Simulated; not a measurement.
**The perfect Ca wire of staggered 6-rings about a central row**

Aim: is the Ca wire of staggered 6-rings about a central row a metal or a semiconductor?

Program: an electronic-structure code. Level of theory: DFT PBE, plane waves, PAW; relaxation of a wire's period, in the first sound run; inputs show where later runs differ. Results are calculated unless marked as measured.

## 1. Set-up

The cell holds 14 atoms: 14 Ca. Its edges and angles: a = 14.578 Å, b = 14.578 Å, c = 6.689 Å, α = 90.0°, β = 90.0°, γ = 90.0°. Vacuum lies along a and b. The structure's axis is c.

## 2. Relaxing the period

Band widths follow the bond lengths, so the wire is relaxed first. The atoms and the third cell vector are free; the box across stays fixed as vacuum. A Fermi-Dirac smearing is set since the result may be a metal. The pressure printed is a third of the stress's trace over the whole box, vacuum included; only the stress along the axis is relaxed.

input.yaml

```yaml
crystal:
  lattice:
    - [14.578, 0.0, 0.0]
    - [0.0, 14.578, 0.0]
    - [0.0, 0.0, 6.68923015]
  atoms:
    - { symbol: Ca, position: [0.233228152, 0.500005988, 0.0] }
    - { symbol: Ca, position: [0.36661707, 0.731042372, 0.0] }
    - { symbol: Ca, position: [0.36661707, 0.268969605, 0.0] }
    - { symbol: Ca, position: [0.633394906, 0.731042372, 0.0] }
    - { symbol: Ca, position: [0.633394906, 0.268969605, 0.0] }
    - { symbol: Ca, position: [0.766783824, 0.500005988, 0.0] }
    - { symbol: Ca, position: [0.500005988, 0.500005988, 0.25] }
    - { symbol: Ca, position: [0.268969605, 0.633394906, 0.5] }
    - { symbol: Ca, position: [0.268969605, 0.36661707, 0.5] }
    - { symbol: Ca, position: [0.500005988, 0.766783824, 0.5] }
    - { symbol: Ca, position: [0.500005988, 0.233228152, 0.5] }
    - { symbol: Ca, position: [0.731042372, 0.633394906, 0.5] }
    - { symbol: Ca, position: [0.731042372, 0.36661707, 0.5] }
    - { symbol: Ca, position: [0.500005988, 0.500005988, 0.75] }
kpoints:
  mp_grid: { grid: [1, 1, 12] }
scf:
  occupations: { method: fermi_dirac, width: 0.05 }
hamiltonian:
  xc: pbe
relax:
  cell: { fix: [a, b, alpha, beta, gamma] }
  max_steps: 60
```

On the command line:

```
$ dft run input.yaml --threads 8 --pin off --max-ram 16384MiB --backend cpu --events-out ev --progress --plain --runs-dir out
```

Numbers of over 12 decimals in the logs are rounded to 6 here.

The program printed:

```text
Engine: dft, aarch64-unknown-linux-gnu
Pseudopotentials: kind: paw
Pseudopotential: Ca, paw, valence charge 10, recommended cutoff 420 eV (normal), Ca.paw
Functional definition: PBE
  parameter kappa = 0.804
  parameter beta = 0.066725
  exchange = pbe_x(kappa = kappa, mu = beta*pi^2/3)
  correlation = pbe_c(beta = beta)
Crystal: 14 atoms, lattice volume = 1421.582 Å³
Basis set: ecut = 420 eV, 27747 PW (Γ), exchange–correlation on 200×200×90 points (8 copies of the dense FFT grid, shifted against one another)
Bands: 84, of which v1, the nominal top of the filled ones, is band 70 counted from 1 (69 counted from 0)
Symmetry: 16 space group operations
Space group: P42/mmc (ITA 131), of the structure as read, at distance tolerance 1.1e-4 Å
k-points: 7 of 12
Non-local potential: Ca, projectors of the file, l = 0: 3, l = 1: 2, l = 2: 2
PAW form: soft (Blöchl's): semilocal exchange-correlation on the pseudo side does not see the compensation charge
PAW one-centre angular grid: Ca, 110 points (default); XC on 64 Gauss nodes
Initial density: superposition of atomic densities (neutral atoms: chi_scale 0, normalization atom), corrected by the library's trained network
Initial wavefunctions: pseudopotential atomic-orbital guess
Functional: x = pbe(κ = 0.804, μ = 0.219515), c = pbe(β = 0.066725)
SCF iter   1: F=—  HF=-25429.120918 eV  |F-HF|=—  |Δ(HF+E_count)|=         —  Δρ=2.87e-3  dr2=2.26e0  ethr=1.77e-3  ⟨swp⟩=15.6  Hψ=3476  notcnv=0
preconditioner: auto → LDOS  [metal: Δε(μ)=0.020 eV  Ē_g=1.713 eV  σ=0.050 eV  W_gap=0.10  n_scr=150 (ndim 8)  ℏωp=5.2 eV  f_vac=0.419  D(μ)=21.92/eV (n_scr^D=118)  β→1.0]
SCF iter   2: F=—  HF=-25428.911706 eV  |F-HF|=—  |Δ(HF+E_count)|=   2.09e-1  Δρ=1.48e-3  dr2=4.88e-2  ethr=1.61e-3  ⟨swp⟩=4.3  Hψ=877  notcnv=0
SCF iter   3: F=—  HF=-25428.931626 eV  |F-HF|=—  |Δ(HF+E_count)|=   1.99e-2  Δρ=1.05e-3  dr2=5.79e-2  ethr=3.49e-5  ⟨swp⟩=3.7  Hψ=1198  notcnv=0
SCF iter   4: F=—  HF=-25428.925225 eV  |F-HF|=—  |Δ(HF+E_count)|=   6.40e-3  Δρ=3.21e-4  dr2=3.08e-3  ethr=3.49e-5  ⟨swp⟩=2.1  Hψ=1067  notcnv=0
SCF iter   5: F=—  HF=-25428.925278 eV  |F-HF|=—  |Δ(HF+E_count)|=   5.33e-5  Δρ=1.38e-4  dr2=3.58e-4  ethr=2.20e-6  ⟨swp⟩=2.9  Hψ=1023  notcnv=0
SCF iter   6: F=—  HF=-25428.925336 eV  |F-HF|=—  |Δ(HF+E_count)|=   5.73e-5  Δρ=4.10e-5  dr2=4.47e-5  ethr=2.55e-7  ⟨swp⟩=2.9  Hψ=1086  notcnv=0
SCF iter   7: F=—  HF=-25428.924235 eV  |F-HF|=—  |Δ(HF+E_count)|=   1.10e-3  Δρ=8.26e-6  dr2=1.71e-6  ethr=3.19e-8  ⟨swp⟩=2.7  Hψ=1085  notcnv=0
SCF iter   8: F=—  HF=-25428.924236 eV  |F-HF|=—  |Δ(HF+E_count)|=   7.49e-7  Δρ=2.59e-6  dr2=1.30e-7  ethr=1.22e-9  ⟨swp⟩=3.0  Hψ=1085  notcnv=0
SCF iter   9: F=-25428.924236 eV  HF=-25428.924236 eV  |F-HF|=7.80e-9  |Δ(HF+E_count)|=   1.34e-7  Δρ=8.66e-7  dr2=2.22e-8  ethr=7.14e-11  ⟨swp⟩=6.1  Hψ=1818  notcnv=0
SCF 1 converged in 9 iterations: F = -25428.924236 eV  dr2 = 2.22e-8
  greatest PAW one-centre occupation: 0.996 electrons in one spin orbital (limit 2), on the Ca atom at site 12 (counted from 0), in its partial waves of l = 0
relax step   1: F+E_penalty+E_count = -25428.92423590 eV  Δ(F+E_penalty+E_count) = +0.000e0 eV  max|allowed force component| = 2.425e-1 eV/Å  Δτ_max = 0.0000 Å  P = -0.379 GPa  Ω = 1421.582 Å³  fix = [a, b, alpha, beta, gamma]  reactions: a -0.642, b -0.642 GPa  (9 SCF iters, dr2 threshold 1.00e-7 eV, accepted)
Crystal: 14 atoms, lattice volume = 1435.631 Å³
Basis set: ecut = 420 eV, 28075 PW (Γ), exchange–correlation on 200×200×90 points (8 copies of the dense FFT grid, shifted against one another)
Initial density: handed on by an earlier stage of this run
Initial wavefunctions: those handed on with the density
iter 1 solved again at ethr=2.00e-4 eV; its pass at ethr=3.10e-3 eV (dr2=2.80e-1 eV) is discarded
SCF iter   1: F=—  HF=-25429.170694 eV  |F-HF|=—  |Δ(HF+E_count)|=         —  Δρ=1.89e-3  dr2=3.48e-1  ethr=2.00e-4  ⟨swp⟩=1.9  Hψ=2976  notcnv=0
eigensolver tolerance schedule calibrated: the retry pair's looser diagonalisation under-reported the residual by θ = 0.19 (0.16/decade); ethr = c·dr2/N_el runs at the constant in force after the calibration composes with the one it found (an armed cap, an earlier calibration), c = 3.8e-2
preconditioner: auto → LDOS  [metal: Δε(μ)=0.028 eV  Ē_g=1.752 eV  σ=0.050 eV  W_gap=0.14  n_scr=150 (ndim 8)  ℏωp=5.2 eV  f_vac=0.441  D(μ)=20.46/eV (n_scr^D=102)  β→1.0]
SCF iter   2: F=—  HF=-25429.144983 eV  |F-HF|=—  |Δ(HF+E_count)|=   2.57e-2  Δρ=1.13e-3  dr2=3.36e-2  ethr=9.33e-5  ⟨swp⟩=2.9  Hψ=1125  notcnv=0
SCF iter   3: F=—  HF=-25429.140233 eV  |F-HF|=—  |Δ(HF+E_count)|=   4.75e-3  Δρ=4.74e-4  dr2=9.92e-3  ethr=9.02e-6  ⟨swp⟩=2.3  Hψ=1135  notcnv=0
SCF iter   4: F=—  HF=-25429.139596 eV  |F-HF|=—  |Δ(HF+E_count)|=   6.37e-4  Δρ=1.55e-4  dr2=1.86e-3  ethr=2.66e-6  ⟨swp⟩=2.0  Hψ=985  notcnv=0
SCF iter   5: F=—  HF=-25429.138725 eV  |F-HF|=—  |Δ(HF+E_count)|=   8.71e-4  Δρ=5.84e-5  dr2=1.14e-4  ethr=4.99e-7  ⟨swp⟩=2.6  Hψ=716  notcnv=0
SCF iter   6: F=—  HF=-25429.138608 eV  |F-HF|=—  |Δ(HF+E_count)|=   1.18e-4  Δρ=1.54e-5  dr2=5.62e-6  ethr=3.06e-8  ⟨swp⟩=3.1  Hψ=1165  notcnv=0
SCF iter   7: F=-25429.138612 eV  HF=-25429.138612 eV  |F-HF|=2.63e-8  |Δ(HF+E_count)|=   3.91e-6  Δρ=3.78e-6  dr2=3.29e-7  ethr=3.76e-10  ⟨swp⟩=6.9  Hψ=1938  notcnv=0
SCF 2 converged in 7 iterations: F = -25429.138612 eV  dr2 = 3.29e-7
  greatest PAW one-centre occupation: 0.996 electrons in one spin orbital (limit 2), on the Ca atom at site 4 (counted from 0), in its partial waves of l = 0
relax step   2: F+E_penalty+E_count = -25429.13861171 eV  Δ(F+E_penalty+E_count) = -2.144e-1 eV  max|allowed force component| = 1.308e-1 eV/Å  Δτ_max = 0.1054 Å  P = -0.210 GPa  Ω = 1435.631 Å³  energy of the carried Pulay correction = -2.369e-4 eV  fix = [a, b, alpha, beta, gamma]  reactions: a -0.345, b -0.345 GPa  (7 SCF iters, dr2 threshold 1.40e-6 eV, accepted)
Crystal: 14 atoms, lattice volume = 1449.074 Å³
Basis set: ecut = 420 eV, 28339 PW (Γ), exchange–correlation on 200×200×90 points (8 copies of the dense FFT grid, shifted against one another)
iter 1 solved again at ethr=3.48e-4 eV; its pass at ethr=3.10e-3 eV (dr2=4.87e-1 eV) is discarded
SCF iter   1: F=—  HF=-25429.252771 eV  |F-HF|=—  |Δ(HF+E_count)|=         —  Δρ=2.18e-3  dr2=5.29e-1  ethr=3.48e-4  ⟨swp⟩=1.1  Hψ=2978  notcnv=0
preconditioner: auto → LDOS  [metal: Δε(μ)=0.028 eV  Ē_g=1.763 eV  σ=0.050 eV  W_gap=0.14  n_scr=152 (ndim 8)  ℏωp=5.2 eV  f_vac=0.459  D(μ)=22.33/eV (n_scr^D=118)  β→1.0]
SCF iter   2: F=—  HF=-25429.211510 eV  |F-HF|=—  |Δ(HF+E_count)|=   4.13e-2  Δρ=1.33e-3  dr2=4.71e-2  ethr=3.48e-4  ⟨swp⟩=4.1  Hψ=1108  notcnv=0  defer=1
SCF iter   3: F=—  HF=-25429.205700 eV  |F-HF|=—  |Δ(HF+E_count)|=   5.81e-3  Δρ=5.90e-4  dr2=1.54e-2  ethr=3.37e-5  ⟨swp⟩=2.0  Hψ=1078  notcnv=0
SCF iter   4: F=—  HF=-25429.204565 eV  |F-HF|=—  |Δ(HF+E_count)|=   1.13e-3  Δρ=1.96e-4  dr2=3.21e-3  ethr=1.10e-5  ⟨swp⟩=2.4  Hψ=993  notcnv=0
SCF iter   5: F=—  HF=-25429.204704 eV  |F-HF|=—  |Δ(HF+E_count)|=   1.39e-4  Δρ=6.95e-5  dr2=1.65e-4  ethr=2.29e-6  ⟨swp⟩=2.0  Hψ=675  notcnv=0
SCF iter   6: F=—  HF=-25429.203577 eV  |F-HF|=—  |Δ(HF+E_count)|=   1.13e-3  Δρ=1.99e-5  dr2=8.45e-6  ethr=1.18e-7  ⟨swp⟩=3.0  Hψ=1058  notcnv=0
SCF iter   7: F=-25429.203582 eV  HF=-25429.203582 eV  |F-HF|=1.15e-7  |Δ(HF+E_count)|=   5.21e-6  Δρ=4.64e-6  dr2=4.09e-7  ethr=7.64e-10  ⟨swp⟩=7.4  Hψ=2006  notcnv=0
SCF 3 converged in 7 iterations: F = -25429.203582 eV  dr2 = 4.09e-7
  greatest PAW one-centre occupation: 0.996 electrons in one spin orbital (limit 2), on the Ca atom at site 10 (counted from 0), in its partial waves of l = 0
relax step   3: F+E_penalty+E_count = -25429.20358247 eV  Δ(F+E_penalty+E_count) = -6.497e-2 eV  max|allowed force component| = 2.745e-2 eV/Å  Δτ_max = 0.1203 Å  P = +0.019 GPa  Ω = 1449.074 Å³  energy of the carried Pulay correction = -4.614e-4 eV  fix = [a, b, alpha, beta, gamma]  reactions: a +0.026, b +0.026 GPa  (7 SCF iters, dr2 threshold 1.07e-6 eV, accepted)
[...]
relax step   4: F+E_penalty+E_count = -25429.20657577 eV  Δ(F+E_penalty+E_count) = -2.993e-3 eV  max|allowed force component| = 3.287e-3 eV/Å  Δτ_max = 0.0201 Å  P = -0.030 GPa  Ω = 1447.569 Å³  energy of the carried Pulay correction = -4.364e-4 eV  fix = [a, b, alpha, beta, gamma]  reactions: a -0.047, b -0.047 GPa  (7 SCF iters, dr2 threshold 4.71e-8 eV, accepted)
Basis set: ecut = 420 eV, 28291 PW (Γ), exchange–correlation on 200×200×96 points (8 copies of the dense FFT grid, shifted against one another)
Initial wavefunctions: pseudopotential atomic-orbital guess (no wavefunctions were taken with the density)
iter 1 solved again at ethr=5.58e-6 eV; its pass at ethr=3.10e-3 eV (dr2=7.81e-3 eV) is discarded
SCF iter   1: F=—  HF=-25429.208068 eV  |F-HF|=—  |Δ(HF+E_count)|=         —  Δρ=1.30e-5  dr2=4.81e-7  ethr=5.58e-6  ⟨swp⟩=6.9  Hψ=5222  notcnv=0
eigensolver tolerance schedule: the retry pair's looser diagonalisation over-reported the residual by 16219.79 of it (diagonalisation noise at an unbounded share of the residual, at the tolerance the schedule requests for it); recorded, not acted on — ethr = c·dr2/N_el stays at c = 1.0e-1
preconditioner: auto → LDOS  [metal: Δε(μ)=0.028 eV  Ē_g=1.753 eV  σ=0.050 eV  W_gap=0.14  n_scr=152 (ndim 8)  ℏωp=5.2 eV  f_vac=0.451  D(μ)=20.98/eV (n_scr^D=102)  β→1.0]
SCF iter   2: F=—  HF=-25429.206983 eV  |F-HF|=—  |Δ(HF+E_count)|=   1.08e-3  Δρ=3.13e-6  dr2=2.40e-7  ethr=3.44e-10  ⟨swp⟩=6.3  Hψ=1879  notcnv=0
SCF iter   3: F=—  HF=-25429.206983 eV  |F-HF|=—  |Δ(HF+E_count)|=   1.73e-7  Δρ=8.18e-7  dr2=9.22e-9  ethr=1.72e-10  ⟨swp⟩=2.3  Hψ=999  notcnv=0
SCF iter   4: F=—  HF=-25429.206983 eV  |F-HF|=—  |Δ(HF+E_count)|=   1.16e-7  Δρ=3.52e-7  dr2=2.48e-9  ethr=6.58e-12  ⟨swp⟩=3.0  Hψ=1066  notcnv=0
SCF iter   5: F=—  HF=-25429.206983 eV  |F-HF|=—  |Δ(HF+E_count)|=   1.46e-9  Δρ=1.34e-7  dr2=8.33e-10  ethr=1.77e-12  ⟨swp⟩=2.0  Hψ=988  notcnv=0
SCF iter   6: F=-25429.206983 eV  HF=-25429.206983 eV  |F-HF|=3.64e-11  |Δ(HF+E_count)|=  1.46e-11  Δρ=5.96e-8  dr2=1.11e-10  ethr=1.00e-12  ⟨swp⟩=4.9  Hψ=1931  notcnv=0
SCF 5 converged in 6 iterations: F = -25429.206983 eV  dr2 = 1.11e-10
relax step   5: F+E_penalty+E_count = -25429.20698339 eV  Δ(F+E_penalty+E_count) = -4.076e-4 eV  max|allowed force component| = 3.290e-3 eV/Å  Δτ_max = 0.0000 Å  P = -0.030 GPa  Ω = 1447.569 Å³  fix = [a, b, alpha, beta, gamma]  reactions: a -0.047, b -0.047 GPa  stress off target by 3.75e-3 GPa on what of the cell is left free  SCF on the basis re-selected at this cell (its energy is not comparable with the rows above)  (6 SCF iters)
basis re-selected at this cell: Δ(F+E_penalty+E_count) = -4.076e-4 eV, ΔP = -0.000 GPa vs the last step (what re-selecting the basis moved, of the pressure what is left beyond the Pulay correction that the steps carried, after the strain that the cell walked since its last selection, with what the two solves' SCF thresholds leave and, on support functions, any second-order correction that the steps lacked; it is no measure of the basis error at this ecutwfc). The dense FFT grid was sized anew with the basis: this SCF ran on 100×100×48 points, the steps before it on 100×100×45, so part of this shift can come from that change (see relax.cell in the input reference). [rest of the remark cut]
SCF converged after 6 iterations
Free energy (F): -25429.206983 eV
Harris-Foulkes:  -25429.206983 eV  (|F-HF|=3.64e-11)
Internal energy: -25429.041122 eV  (E = F + TS)
E sigma→0 (E₀):  -25429.124053 eV
Entropy (-TS):   -0.165861 eV (-11.847 meV/atom)
Fermi energy:    0.570738 eV
--- Per-component energies (eV) ---
  E_band       = -3112.818735
  E_kinetic    = 3848.783405
  E_local      = -28552.124163  (includes V_loc(G=0)·N_el)
  E_nonlocal   = 892.467056
  E_hartree    = 11980.713974
  E_xc         = -1894.628242
  E_vxc        = -2360.798297  (∫ρ·V_xc dr)
  E_paw        = -12015.132878  (= ΣΔE_a)
  E_vpaw       = -902.575590  (= ΣTr[D̂ρ^β])
  E_aug_tail   = -0.000085  (compensation charges beyond the density's cutoff)
  E_ewald      = 310.879811
  E_smearing   = -0.165861  (= −TS)
  E_closure    = 0.000000  (closes the sum)
  Σ components = -25429.206983   (vs F -25429.206983, Δ=0.00e0)
--- Forces (eV/Å), atoms counted from 1 ---
  atom   1  Ca     0.00328950     0.00000000     0.00000000
  atom   2  Ca     0.00006324    -0.00122992     0.00000000
  atom   3  Ca     0.00006324     0.00122992     0.00000000
  atom   4  Ca    -0.00006324    -0.00122992     0.00000000
  atom   5  Ca    -0.00006324     0.00122992     0.00000000
  atom   6  Ca    -0.00328950     0.00000000     0.00000000
  atom   7  Ca    -0.00000000     0.00000000     0.00000000
  atom   8  Ca     0.00122992    -0.00006324     0.00000000
  atom   9  Ca     0.00122992     0.00006324     0.00000000
  atom  10  Ca     0.00000000    -0.00328950     0.00000000
  atom  11  Ca     0.00000000     0.00328950     0.00000000
  atom  12  Ca    -0.00122992    -0.00006324     0.00000000
  atom  13  Ca    -0.00122992     0.00006324     0.00000000
  atom  14  Ca    -0.00000000     0.00000000    -0.00000000
  max |Σ_I F_I| component: 4.34e-19 eV/Å
--- Stress (GPa, compression-positive) ---
       -0.046968       0.000000       0.000000
        0.000000      -0.046968       0.000000
        0.000000       0.000000       0.003752
  P = ⅓ Tr σ = -0.0301 GPa (-0.301 kbar)
--- Relaxed structure (4 steps of the walk, 4 accepted, 1 SCFs on fresh bases) ---
  F+E_penalty+E_count = -25429.20698339 eV   max|allowed force component| = 3.290e-3 eV/Å   (the final SCF, on the basis selected at the relaxed cell)
  cell:  # Å, volume = 1447.5688 Å³
    - [14.578, 0.0, 0.0]
    - [0.0, 14.578, 0.0]
    - [0.0, 0.0, 6.811509]
  atoms:
    - { symbol: Ca, position: [0.247330, 0.5, 0.0] }
    - { symbol: Ca, position: [0.372690, 0.720564, 0.0] }
    - { symbol: Ca, position: [0.372690, 0.279436, 0.0] }
    - { symbol: Ca, position: [0.627310, 0.720564, 0.0] }
    - { symbol: Ca, position: [0.627310, 0.279436, 0.0] }
    - { symbol: Ca, position: [0.752670, 0.5, 0.0] }
    - { symbol: Ca, position: [0.5, 0.5, 0.25] }
    - { symbol: Ca, position: [0.279436, 0.627310, 0.5] }
    - { symbol: Ca, position: [0.279436, 0.372690, 0.5] }
    - { symbol: Ca, position: [0.5, 0.752670, 0.5] }
    - { symbol: Ca, position: [0.5, 0.247330, 0.5] }
    - { symbol: Ca, position: [0.720564, 0.627310, 0.5] }
    - { symbol: Ca, position: [0.720564, 0.372690, 0.5] }
    - { symbol: Ca, position: [0.5, 0.5, 0.75] }
```

The job ended after 69 s (8 threads of Arm Neoverse N1, shared host; peak memory 3.8 GiB).

The steps of the relaxation:

```csv
step,energy less that of the first step (eV),largest force component (eV/Å),pressure (GPa),volume (Å³)
1,0.0000,0.2425,-0.38,1421.58
2,-0.2144,0.1308,-0.21,1435.63
3,-0.2793,0.0274,0.02,1449.07
4,-0.2823,0.0033,-0.03,1447.57
5*,-0.2827,0.0033,-0.03,1447.57
```

Relaxation steps marked * repeat the geometry before them on a plane-wave basis chosen anew for their cell, so energy and pressure can jump there.

The run keeps the 16 symmetry operations that it works with, so distortions that break them were not tested.

```csv
cell as run,before,after,change
c (Å),6.689,6.812,+1.8 %
```

The atoms that moved most (Å, along periodic axes as changes of fractional coordinates times the final cell, across vacuum about the mean position):

```csv
atom,dx,dy,dz,length
Ca1,0.206,0.000,0.000,0.206
Ca11,0.000,0.206,0.000,0.206
Ca10,0.000,-0.206,0.000,0.206
Ca6,-0.206,0.000,0.000,0.206
Ca13,-0.153,0.089,0.000,0.177
Ca2,0.089,-0.153,0.000,0.177
Ca12,-0.153,-0.089,0.000,0.177
Ca4,-0.089,-0.153,0.000,0.177
```

The relaxed structure:

```cif
data_structure
_symmetry_space_group_name_H-M 'P 1'
_symmetry_Int_Tables_number 1
_cell_length_a 14.5780
_cell_length_b 14.5780
_cell_length_c 6.8115
_cell_angle_alpha 90.000
_cell_angle_beta 90.000
_cell_angle_gamma 90.000
_cell_volume 1447.57
loop_
_atom_site_label
_atom_site_type_symbol
_atom_site_fract_x
_atom_site_fract_y
_atom_site_fract_z
_atom_site_occupancy
Ca1 Ca 0.24733 0.50000 0.00000 1
Ca2 Ca 0.37269 0.72056 0.00000 1
Ca3 Ca 0.37269 0.27944 0.00000 1
Ca4 Ca 0.62731 0.72056 0.00000 1
Ca5 Ca 0.62731 0.27944 0.00000 1
Ca6 Ca 0.75267 0.50000 0.00000 1
Ca7 Ca 0.50000 0.50000 0.25000 1
Ca8 Ca 0.27944 0.62731 0.50000 1
Ca9 Ca 0.27944 0.37269 0.50000 1
Ca10 Ca 0.50000 0.75267 0.50000 1
Ca11 Ca 0.50000 0.24733 0.50000 1
Ca12 Ca 0.72056 0.62731 0.50000 1
Ca13 Ca 0.72056 0.37269 0.50000 1
Ca14 Ca 0.50000 0.50000 0.75000 1
```

This step gave:

| Item | Value |
| --- | --- |
| energy at zero smearing | -25429.1241 eV |
| cell length along the wire | 6.812 Å |

The cell's length comes to 6.812 Å with spin left out.

[end of part 1 of 3]

[Logs are printed without paths, hosts, clocks, repeated set-up lines and the standing remarks that a program may print on its own settings, such as how far it seeks lower states.]

[Hosts, paths, dates, database ids (printed as entryN), source tags and the programs' standing remarks are cut or masked in the printed files.]
